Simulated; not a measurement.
# A frame of liquid mixture of pyrrole and H2O from 300 K (194 atoms): where an added charge goes, part 2 of 4

Does an extra electron or hole in a frame of liquid mixture of pyrrole and H2O from 300 K (194 atoms) stay spread out, or do the atoms trap it?

Kohn-Sham DFT, r2SCAN+D4, PAW (set soft_2), plane waves.

The cell: 20 C, 5 N, 121 H and 48 O. The network of contacts between molecules at the start is that of the classical potential that made the cell. Only the Γ point is sampled, in a cell whose shortest periodic width is 13 Å. The liquid is relaxed first.

So far. Step 2 (Single point at the start): The r.m.s. force at the start is 0.79 eV/Å. Step 3 (Relaxation): The relaxation converged after 46 steps, 12.1 eV below its start, with a largest force component of 0.058 eV/Å.

## Step 4: Single point at the relaxed geometry

The electronic structure is read at the final geometry, in a run of its own.

input.yaml reads:

```yaml
crystal:
  lattice:
    - [12.62234, 0.0, 0.0]
    - [0.0, 12.62234, 0.0]
    - [0.0, 0.0, 12.62234]
  atoms:
    - { symbol: C, position: [0.32965, 0.16434, 0.27519] }
    - { symbol: C, position: [0.36914, 0.197, 0.1748] }
    - { symbol: C, position: [0.29306, 0.17154, 0.10054] }
    - { symbol: "N", position: [0.21019, 0.12523, 0.1521] }
    - { symbol: C, position: [0.23112, 0.12013, 0.25784] }
    - { symbol: H, position: [0.36947, 0.17057, 0.35055] }
    [... 182 atom lines left out ...]
    - { symbol: O, position: [0.2425, 0.63172, 0.69973] }
    - { symbol: H, position: [0.30573, 0.59004, 0.68176] }
    - { symbol: H, position: [0.18498, 0.58886, 0.67029] }
    - { symbol: O, position: [0.48255, 0.08516, 0.62573] }
    - { symbol: H, position: [0.43751, 0.09196, 0.68847] }
    - { symbol: H, position: [0.47956, 0.01185, 0.60337] }
kpoints:
  mp_grid: { grid: [1, 1, 1] }
hamiltonian:
  xc: r2scan
  dispersion: d4
scf:
  occupations: { method: fixed }
output:
  forces: true
  stress: true
  populations: true
  dos:
    method: { smearing: { sigma: 0.1 } }
    de: 0.1
    projected: { site_lists: { C: [C], H: [H], "N": ["N"], O: [O] } }
  eigenvalues: true
  write_density: true
  write_potential: true
  volumetric_format: npy
```

Command:

```bash
$ dft run input.yaml --threads 4 --pin off --max-ram 8192MiB --backend cpu --events-out ev --progress --plain --runs-dir out
```

Numbers of over 12 decimals in the logs are rounded to 6 here.

Log:

```text
[...]
Crystal: 194 atoms, lattice volume = 2011.035 Å³
Basis set: ecut = 500 eV, 50883 PW (Γ), exchange–correlation on 384×384×384 points (64 copies of the dense FFT grid, shifted against one another)
Bands: 451, of which v1, the nominal top of the filled ones, is band 257 counted from 1 (256 counted from 0)
Symmetry: 1 space group operations
[...]
k-points: 1
[...]
SCF iter   1: F=—  HF=-36207.558072 eV  |F-HF|=—  |Δ(HF+E_count)|=         —  Δρ=5.97e-3  dr2=8.57e-1  dr2_τ=1.24e1  ethr=1.77e-3  ⟨swp⟩=5.0  Hψ=1569  notcnv=0  defer=191
[...]
SCF iter  10: F=-36204.493026 eV  HF=-36204.493026 eV  |F-HF|=5.33e-8  |Δ(HF+E_count)|=   3.39e-7  Δρ=7.82e-7  dr2=1.74e-8  dr2_τ=1.24e-9  ethr=1.95e-11  ⟨swp⟩=21.0  Hψ=4853  notcnv=0
SCF 1 converged in 10 iterations: F = -36204.493026 eV  dr2 = 1.74e-8
[...]
WARN: The input density's exchange-correlation potential varies sharply where the density is thin. Do not read a vacuum level from v_tot or v_xc, or from such a field of the output density. On a cell that repeats whose density bears no net charge and no dipole along the vacuum's axis use v_es (v_loc + v_h of the components); [...]
SCF converged after 10 iterations
Free energy (F): -36204.493026 eV
[...]
Internal energy: -36204.493026 eV  (E = F + TS)
E sigma→0 (E₀):  -36204.493026 eV
Fermi energy:    -0.882574 eV
[...]
--- Forces (eV/Å), atoms counted from 1 ---
  atom   1  C      0.00319571     0.00647275    -0.00078706
  atom   2  C     -0.00411721    -0.00065843    -0.00565947
  atom   3  C     -0.00200344     0.00010998     0.00325218
  atom   4  N      0.01947303     0.00048677     0.01268054
  atom   5  C     -0.00686795    -0.00208286    -0.00665516
  atom   6  H      0.00586018    -0.00039260     0.00342243
  atom   7  H      0.00396190     0.00084309    -0.00133825
  atom   8  H      0.00062587    -0.00093813    -0.00679456
  atom   9  H     -0.02261186    -0.00662317    -0.00330912
  atom  10  H      0.00291444     0.00147378     0.00345908
  atom  11  C     -0.00834691    -0.00257710    -0.00396480
  atom  12  C     -0.00518280     0.00421544    -0.00004370
  atom  13  C      0.00230947    -0.00122234     0.00045171
  atom  14  N     -0.00161085    -0.00424948     0.00438039
[...]
atom 193  H     -0.00167475     0.00162012    -0.00598682
  atom 194  H      0.00702927    -0.00033755     0.00233861
  max |Σ_I F_I| component: 1.38e-4 eV/Å
--- Stress (GPa, compression-positive) ---
       -0.589212       0.105530       0.002046
        0.105530      -0.618775      -0.002803
        0.002048      -0.002802      -0.493510
  P = ⅓ Tr σ = -0.5672 GPa (-5.672 kbar)
--- Band table (eV) ---
[...]
--- Löwdin populations: 194 sites ---
  site symbol       q [e]
     0      C      4.2354
     1      C      4.2245
     2      C      4.0910
[...]
193      H      0.6008
  spilling = 0.011644 (of n_electrons = 514.000000)
```

The job ended after 2 min (4 threads of Arm Neoverse V1, shared host; peak memory 5.5 GiB; 7.9 min of CPU time).

The program notes that the exchange-correlation potential is rough where the density is thin.

The run gave:

| Property | Result |
| --- | --- |
| free energy | -36204.4930 eV |
| free energy per atom | -186.6211 eV/atom |
| SCF cycles | 10 |
| pressure | -0.5672 GPa |
| r.m.s. force component | 0.00605 eV/Å |
| longest force | 0.07043 eV/Å |
| Fermi energy | -0.8826 eV |
| gap (highest filled to lowest empty level) | 3.672 eV |
| spilling of the projection | 0.01164 |

Löwdin charges by element (they lack the spilled electrons, 0.031 e an atom on average):

```tsv
element	coordination	atoms	mean charge (e)	spread	least	most
C	all	20	-0.160	0.0622	-0.235	-0.0843
H	all	121	0.366	0.0729	0.192	0.417
N	all	5	-0.182	0.0114	-0.193	-0.162
O	all	48	-0.712	0.0123	-0.743	-0.688
```

States in the cell by windows of 1 eV, zero at the Fermi level; the larger projections on atomic orbitals stand beside the total:

```tsv
from (eV)	to (eV)	total	O p	H s	C p	N p
-18	-16	0.0	0.0	0.0	0.0	0.0
-16	-15	6.5	0.0	0.7	1.6	0.4
-15	-14	4.3	0.0	0.5	0.9	0.3
-14	-13	9.2	0.0	1.1	1.1	1.7
-13	-11	0.0	0.0	0.0	0.0	0.0
-11	-10	5.7	0.1	1.3	1.2	1.8
-10	-9	34.1	11.7	8.1	6.6	3.3
-9	-8	79.8	51.1	22.4	3.4	0.4
-8	-7	6.4	4.5	1.8	0.0	0.0
-7	-6	17.7	10.8	2.4	2.1	0.7
-6	-5	62.2	30.1	7.7	13.1	6.4
-5	-4	61.0	34.7	5.7	15.0	1.3
-4	-3	37.9	36.3	0.3	0.5	0.1
-3	-2	61.7	60.5	0.2	0.2	0.1
-2	-1	9.6	1.6	0.0	5.2	2.7
-1	0	11.4	0.2	0.0	10.5	0.7
0	1	0.5	0.0	0.0	0.5	0.0
1	3	0.0	0.0	0.0	0.0	0.0
3	4	2.0	0.0	1.2	0.0	0.0
4	5	12.7	0.4	4.2	3.4	1.0
```

With fixed occupations the program's Fermi level is the highest filled level; weight inside the gap is the broadening of levels at its edges.

Between -23 and -18 eV lie 106 more states.

The levels nearest the highest filled one (over half full), pooled over k-points and spins:

```tsv
level less the highest filled one (eV)	occupation
-0.881	2
-0.693	2
-0.443	2
-0.355	2
-0.296	2
0	2
3.67	0
4.55	0
4.72	0
4.80	0
4.89	0
4.98	0
```

Electrostatic potential energy in the ac plane at fractional y = 0.110, with atoms of N and C and H and O within 0.2 Å of it. With pseudopotentials it is smooth inside the atoms' cores, unlike the true potential.

Ten even steps from '0' (-37 eV) to '9' (5 eV), each cell a mean:
```
999999999999999999999999999999999999
999999999999999999999999999999889999
999999999999985589999999999999999999
999999999987310279999999999999999999
999999999873001799999999999999999999
878999999987436999999999999999999999
989999999999998768999999999999999999
999999999999998325799999999999999999
999999999999999720179999999999999999
999999999999999952389999999999999999
865689999999999999999999999999866788
610068999999999999999999999987400167
742379999999999999999999999987500268
988899999999999999999999999999877899
999999999999999999999999999999999999
999998789999999999999999999999999999
999997443577789999999899999999999999
999998600056689999998689999999999999
999999731378899999999999999999999999
999998300589999999999999999987789999
999963000478999999999999999971189999
999963656778999999999999999830189999
999999999989999999999999999710179999
999999999999999999999999999975799999
```
Columns run along a (12.6 Å; values clipped at the 3rd and 97th percentile), rows up along c (12.6 Å). Atoms in or near the plane, at fractional coordinates: N at (0.21, 0.15), C at (0.23, 0.26), H at (0.14, 0.12), C at (0.89, 0.50), H at (0.82, 0.14), O at (0.36, 0.81), H at (0.41, 0.86).

Valence density in the ac plane at fractional y = 0.110, with atoms of N and C and H and O within 0.2 Å of it. It is the smooth field of the valence electrons, not physical close to the nuclei.

Ten steps, logarithmic in the rise over the least value, from '0' (0.0 e/Å³) to '9' (6.1 e/Å³), each cell a mean:
```
000000000000000000000000000122211000
000000000000011111222110000001221000
000000000012344422233210000012222100
111100000135788631233210000011222111
344321111257998631111110000001111112
565421110135786421000000000000000013
454321000001233333210000000000000012
222100000000013566542000000000000001
111100000000013589863100000000000000
122211000000002478752100000001122111
455542100000001234421000000013455433
567653200000000011100000000135677654
466643100000000000000000000135667654
234321000000000000000000000012344432
011111110001111000000000000000112110
000013443223332100001110000000111000
000024666555442100012321000012221000
000013677766543100013431000123321000
000013567654432100012221000122221000
000124788643332110000000000123321000
001246888754332100000000001256631000
111235666554321000000000012589852100
111112222333210000000000013689863111
110000001122100000000000002467642100
```
Columns run along a (12.6 Å), rows up along c (12.6 Å). Atoms in or near the plane, at fractional coordinates: N at (0.21, 0.15), C at (0.23, 0.26), H at (0.14, 0.12), C at (0.89, 0.50), H at (0.82, 0.14), O at (0.36, 0.81), H at (0.41, 0.86).

The highest filled and lowest empty levels differ by 3.67 eV (at Γ alone); a semilocal functional tends to put such gaps too low. In a disordered cell it changes from sample to sample and from frame to frame. Mean Löwdin charges: C -0.16, H +0.37, N -0.18, O -0.71 e (they miss 1.2 % of the electrons, so they add up to more than the cell's charge). The largest share in the top eV of filled states is C p (92 % of the projected weight), and in the lowest eV of empty states H s (61 % of the projected weight).

## Step 5: An extra electron, atoms held

The electron count changes by one with the atoms held: a vertical process, on a uniform background, with spin and a narrow Fermi–Dirac smearing. Its energy against the neutral cell hangs on the program's zero of potential.

input.yaml reads:

```yaml
crystal:
  lattice:
    - [12.62234, 0.0, 0.0]
    - [0.0, 12.62234, 0.0]
    - [0.0, 0.0, 12.62234]
  atoms:
    [... the 194 atom lines of step 4 ...]
total_charge: -1
kpoints:
  mp_grid: { grid: [1, 1, 1] }
hamiltonian:
  xc: r2scan
  dispersion: d4
scf:
  occupations: { method: fermi_dirac, width: 0.01 }
  lower_state_search: "off"
output:
  forces: true
  stress: true
  populations: intrinsic
  dos:
    method: { smearing: { sigma: 0.15 } }
    de: 0.1
    projected: { site_lists: { C: [C], H: [H], "N": ["N"], O: [O] } }
  eigenvalues: true
  write_density: true
  write_potential: true
  volumetric_format: npy
magnetization:
  spin_polarized: true
  initial_magnetization: 1
```

Log:

```text
[...]
Crystal: 194 atoms, lattice volume = 2011.035 Å³
Basis set: ecut = 500 eV, 50883 PW (Γ), exchange–correlation on 384×384×384 points (64 copies of the dense FFT grid, shifted against one another)
Bands: 452, of which v1, the nominal top of the filled ones, is band 258 counted from 1 (257 counted from 0)
Symmetry: 1 space group operations
[...]
k-points: 1
[... 12 lines on functional and potentials left out ...]
Starting moments: Σ|m| = 1 μB on 194 of 194 sites
[...]
SCF iter   1: F=-36105.447262 eV  HF=-36273.175797 eV  |F-HF|=1.68e2  |Δ(HF+E_count)|=         —  Δρ=5.48e-2 (↑5.48e-2 ↓5.46e-2)  dr2=2.46e2  dr2_τ=7.79e0  dr2_m=1.25e-1  M=1.000 μB ∫|m|=1.054 μB  β_m=1.00  ethr=3.10e-3  ⟨swp⟩=6.0  Hψ=4138  notcnv=0  defer=75
[...]
spin=Collinear: Resta preconditioning applied to the charge; magnetization (m = ρ↑ − ρ↓) channel mixes plain (no charge-response kernel on spin).
SCF iter   2: F=-36179.092490 eV  HF=-36212.999308 eV  |F-HF|=3.39e1  |Δ(HF+E_count)|=         —  Δρ=2.99e-2 (↑2.99e-2 ↓2.97e-2)  dr2=7.04e1  dr2_τ=8.65e-1  dr2_m=8.98e-2  M=0.856 μB ∫|m|=1.149 μB  β_m=0.30  ethr=3.10e-3  ⟨swp⟩=3.0  Hψ=1588  notcnv=0  defer=375
[...]
SCF iter   7: F=-36201.780152 eV  HF=-36201.760942 eV  |F-HF|=1.92e-2  |Δ(HF+E_count)|=   3.42e-2  Δρ=6.50e-4 (↑6.23e-4 ↓6.50e-4)  dr2=1.24e-2  dr2_τ=3.15e-4  dr2_m=4.83e-3  M=0.129 μB ∫|m|=0.254 μB  β_m=0.54  ethr=1.31e-5  ⟨swp⟩=4.5  Hψ=976  notcnv=0  defer=375
[...]
spin-set hold released at iteration 7 (site moments contracting): the magnetisation degrees of freedom join the quasi-Newton model from the next iteration; the mixer history was flushed
SCF iter   8: F=-36201.783357 eV  HF=-36201.772234 eV  |F-HF|=1.11e-2  |Δ(HF+E_count)|=   1.13e-2  Δρ=4.25e-4 (↑4.08e-4 ↓4.25e-4)  dr2=6.86e-3  dr2_τ=1.23e-4  dr2_m=1.71e-3  M=0.163 μB ∫|m|=0.248 μB  β_m=0.30  ethr=2.41e-6  ⟨swp⟩=3.5  Hψ=984  notcnv=0  defer=375  κ⁻¹=1.0e0(r=1)
[...]
SCF iter  18: F=-36201.791641 eV  HF=-36201.791641 eV  |F-HF|=7.57e-9  |Δ(HF+E_count)|=   1.90e-7  Δρ=3.18e-7 (↑3.18e-7 ↓3.07e-7)  dr2=9.00e-9  dr2_τ=8.84e-11  dr2_m=4.85e-10  M=0.918 μB ∫|m|=0.965 μB  ethr=1.02e-11  ⟨swp⟩=7.0  Hψ=5167  notcnv=0
SCF 1 converged in 18 iterations: F = -36201.791641 eV  dr2 = 9.00e-9
[...]
this state was not tested for a lower state beside it, because the mixer in use, unlike msr1, does not test its closes by its own steps (another_mixer; see scf.mixing.algorithm and scf.lower_state_search)
SCF converged after 18 iterations
Magnetization: 0.9175 μB (257.9588 up, 257.0412 down)
Absolute magnetization: 0.9664 μB (∫|ρ↑−ρ↓|, with the PAW one-centre terms)
[...]
Per-site moments (μB) at R_I (Å): [(0.000219583, 0.444971), (0.000407842, 0.444562), (0.000453614, 0.444406), (0.000144172, 0.421040), (0.000161151, [...]
Free energy (F): -36201.791641 eV
[...]
Internal energy: -36201.788205 eV  (E = F + TS)
E sigma→0 (E₀):  -36201.789923 eV
Entropy (-TS):   -0.003437 eV (-0.018 meV/atom)
Fermi energy:    2.719716 eV
[...]
--- Forces (eV/Å), atoms counted from 1 ---
  atom   1  C     -0.00164823    -0.01049649    -0.02419032
  atom   2  C     -0.02417782    -0.02722834    -0.00491046
  atom   3  C      0.00443423    -0.01233229     0.03500036
  atom   4  N      0.04154646     0.00345465     0.01784081
  atom   5  C      0.01009786    -0.00720752    -0.01658440
  atom   6  H      0.00912478     0.00894798     0.00879072
  atom   7  H      0.00741928     0.00754749     0.00215632
  atom   8  H     -0.00290370     0.00475190    -0.00366693
  atom   9  H     -0.04850396     0.00244517    -0.01773775
  atom  10  H     -0.00045155     0.00788730     0.00285621
  atom  11  C     -0.02519066    -0.01162737    -0.00392751
  atom  12  C     -0.00972135     0.00252135     0.02473606
  atom  13  C      0.02552664     0.01379760     0.02983502
  atom  14  N      0.01162561     0.06406697    -0.01818993
[...]
atom 193  H     -0.01757653     0.00646108     0.01437534
  atom 194  H     -0.00412612    -0.03289854     0.00115406
  max |Σ_I F_I| component: 1.44e-4 eV/Å
--- Stress (GPa, compression-positive) ---
       -0.513010       0.100626      -0.000137
        0.100626      -0.526389       0.001403
       -0.000135       0.001405      -0.395536
  P = ⅓ Tr σ = -0.4783 GPa (-4.783 kbar)
--- Band table (eV) ---
[...]
--- intrinsic populations: 194 sites ---
  site symbol       q [e]    m [muB]
     0      C      4.2946     0.0014
     1      C      4.2838     0.0022
     2      C      4.1497     0.0022
[...]
193      H      0.6172     0.0063
  spilling = 0.000000 (of n_electrons = 515.000000)
```

Run time: 7.4 min. Hardware: 4 threads; peak memory 6.4 GiB.

The program notes that it cut back its work space to fit the memory limit and the stability of the SCF solution was not settled.

An extra electron, atoms held: the energy stands 2.70 eV above that of the reference, with a moment of 0.92 μB.

The levels nearest the highest filled one (over half full), pooled over k-points and spins:

```tsv
level less the highest filled one (eV)	occupation
-3.99	1
-3.69	1
-3.69	1
0	0.959
0.0629	0.041
0.842	0
0.905	0
1.04	0
```

Spin density in the ac plane at fractional y = 0.110, with atoms of N and C and H and O within 0.2 Å of it.

Ten even steps from '0' (-0.66 × 1e-3 e/Å³) to '9' (3.98 × 1e-3 e/Å³), each cell a mean:
```
222222222222222222222222222222222322
222222222222222222111222222222222222
222222222221112332111222222222212222
222222222211241122222222222221111222
111222222211693112222222222221112222
101122222211121122222222222211112221
111122222222112222222222222211122221
221122222222222211111222222222122222
222112222222221121011222222222112222
111111122222221111011222222221111121
111211112222222111112222222211111111
111321111222222222222222222211231112
210111111122222222222222222211341111
211111111111122222222222222211111111
221111111111111111222222222221111222
221111111111111111111222222222222222
222111122111111111111122222221222222
222111232111111111111222222221112222
222111121111111111111222222222222222
222111231112111111112222222223332222
222211241111111111122222222212222222
222221111111111111222222221136311222
222222111111111112222222221148411222
222222211111111222222222322111112222
```
Columns run along a (12.6 Å), rows up along c (12.6 Å). Atoms in or near the plane, at fractional coordinates: N at (0.21, 0.15), C at (0.23, 0.26), H at (0.14, 0.12), C at (0.89, 0.50), H at (0.82, 0.14), O at (0.36, 0.81), H at (0.41, 0.86).

(Part 2 of 4 ends here.)

[Logs are printed without paths, hosts, clocks, repeated set-up lines and the standing remarks that a program may print on its own settings, such as how far it seeks lower states.]

[Hosts, paths, dates, database ids (printed as entryN), source tags and the programs' standing remarks are cut or masked in the printed files.]
